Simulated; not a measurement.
# WO2 monolayer (1T): energy less the reference against strain, fitted and tested on a withheld row

System: WO2 monolayer (1T), 1 W and 2 O in the cell.

Method: DFT LDA, scalar-relativistic, plane waves, PAW; PAW set soft_1. Settings shared by all rows: cutoff 420 eV. The width is clamped, so the contraction across the strain that a free sheet shows is left out. Spin-orbit coupling is left out, which can matter for the heavy elements here. The starting cell was built on a prototype and not taken from a measurement. The PAW files were made for PBE; the program adapts parts of them to the functional of the run, but their partial waves stay those of PBE, an approximation that was not tested in this session. Only the zone centre was solved, so an instability at another wavevector cannot show here.

Energies are extrapolated to zero smearing, and E0 is that at rest; the cell is clamped and the atoms are relaxed; all runs use 18×18×1 k points and Methfessel-Paxton smearing of 0.2 eV.

Results; the value marked ? is withheld:

```tsv
strain (%)	energy less the reference (meV/atom)
-3	7.61
-2	3.25
-1	0.77
0	0.00
1	0.73
2	3.03
3	6.96
4	12.37
5	?
```

**Question.** Fit the rows given and predict the energy less the reference at strain = 5 %.

**Law.** Counted from rest, the energy starts with the square of the strain, and a cubic term holds the first anharmonic part. In symbols, E = c2 x² + c3 x³, x in %, with energy less the reference in meV/atom.

**Fit.** Least squares on 7 rows gives c2 = 0.8094 and c3 = -0.0099388.

```tsv
strain (%)	computed	fit	computed − fit
-3	7.61	7.553	0.057
-2	3.25	3.317	-0.067
-1	0.77	0.819	-0.049
1	0.73	0.799	-0.069
2	3.03	3.158	-0.128
3	6.96	7.016	-0.056
4	12.37	12.314	0.056
```

The cubic term is negative, so stretching costs less than compression of the same size.

**Prediction.** At strain = 5 % the law predicts 18.993 meV/atom. The computed value is 19.13 meV/atom, 0.137 above the prediction. The row lies beyond the fitted rows, so this is an extrapolation. The miss is 1.9 times the rms residual of the fit, 0.073.

Measured cost of this study's runs, whether or not they are used above (LDA, WO2, 3 atoms, cutoff 420 eV), all on 4 threads of AMD EPYC 9R45 (Zen 5), shared host:

| run | k-mesh | runs | wall time |
| --- | --- | --- | --- |
| cell relaxation | 9×9×1 | 1 | 2.3 s |
| cell relaxation | 18×18×1 | 2 | 2.7 to 3.5 s each |
| DFPT phonons | 18×18×1 | 9 | 20 to 27 s each |
| relaxation of atoms | 18×18×1 | 8 | 7.1 to 8.3 s each |

[Logs are printed without paths, hosts, clocks, repeated set-up lines and the standing remarks that a program may print on its own settings, such as how far it seeks lower states.]

[Hosts, paths, dates, database ids (printed as entryN), source tags and the programs' standing remarks are cut or masked in the printed files.]
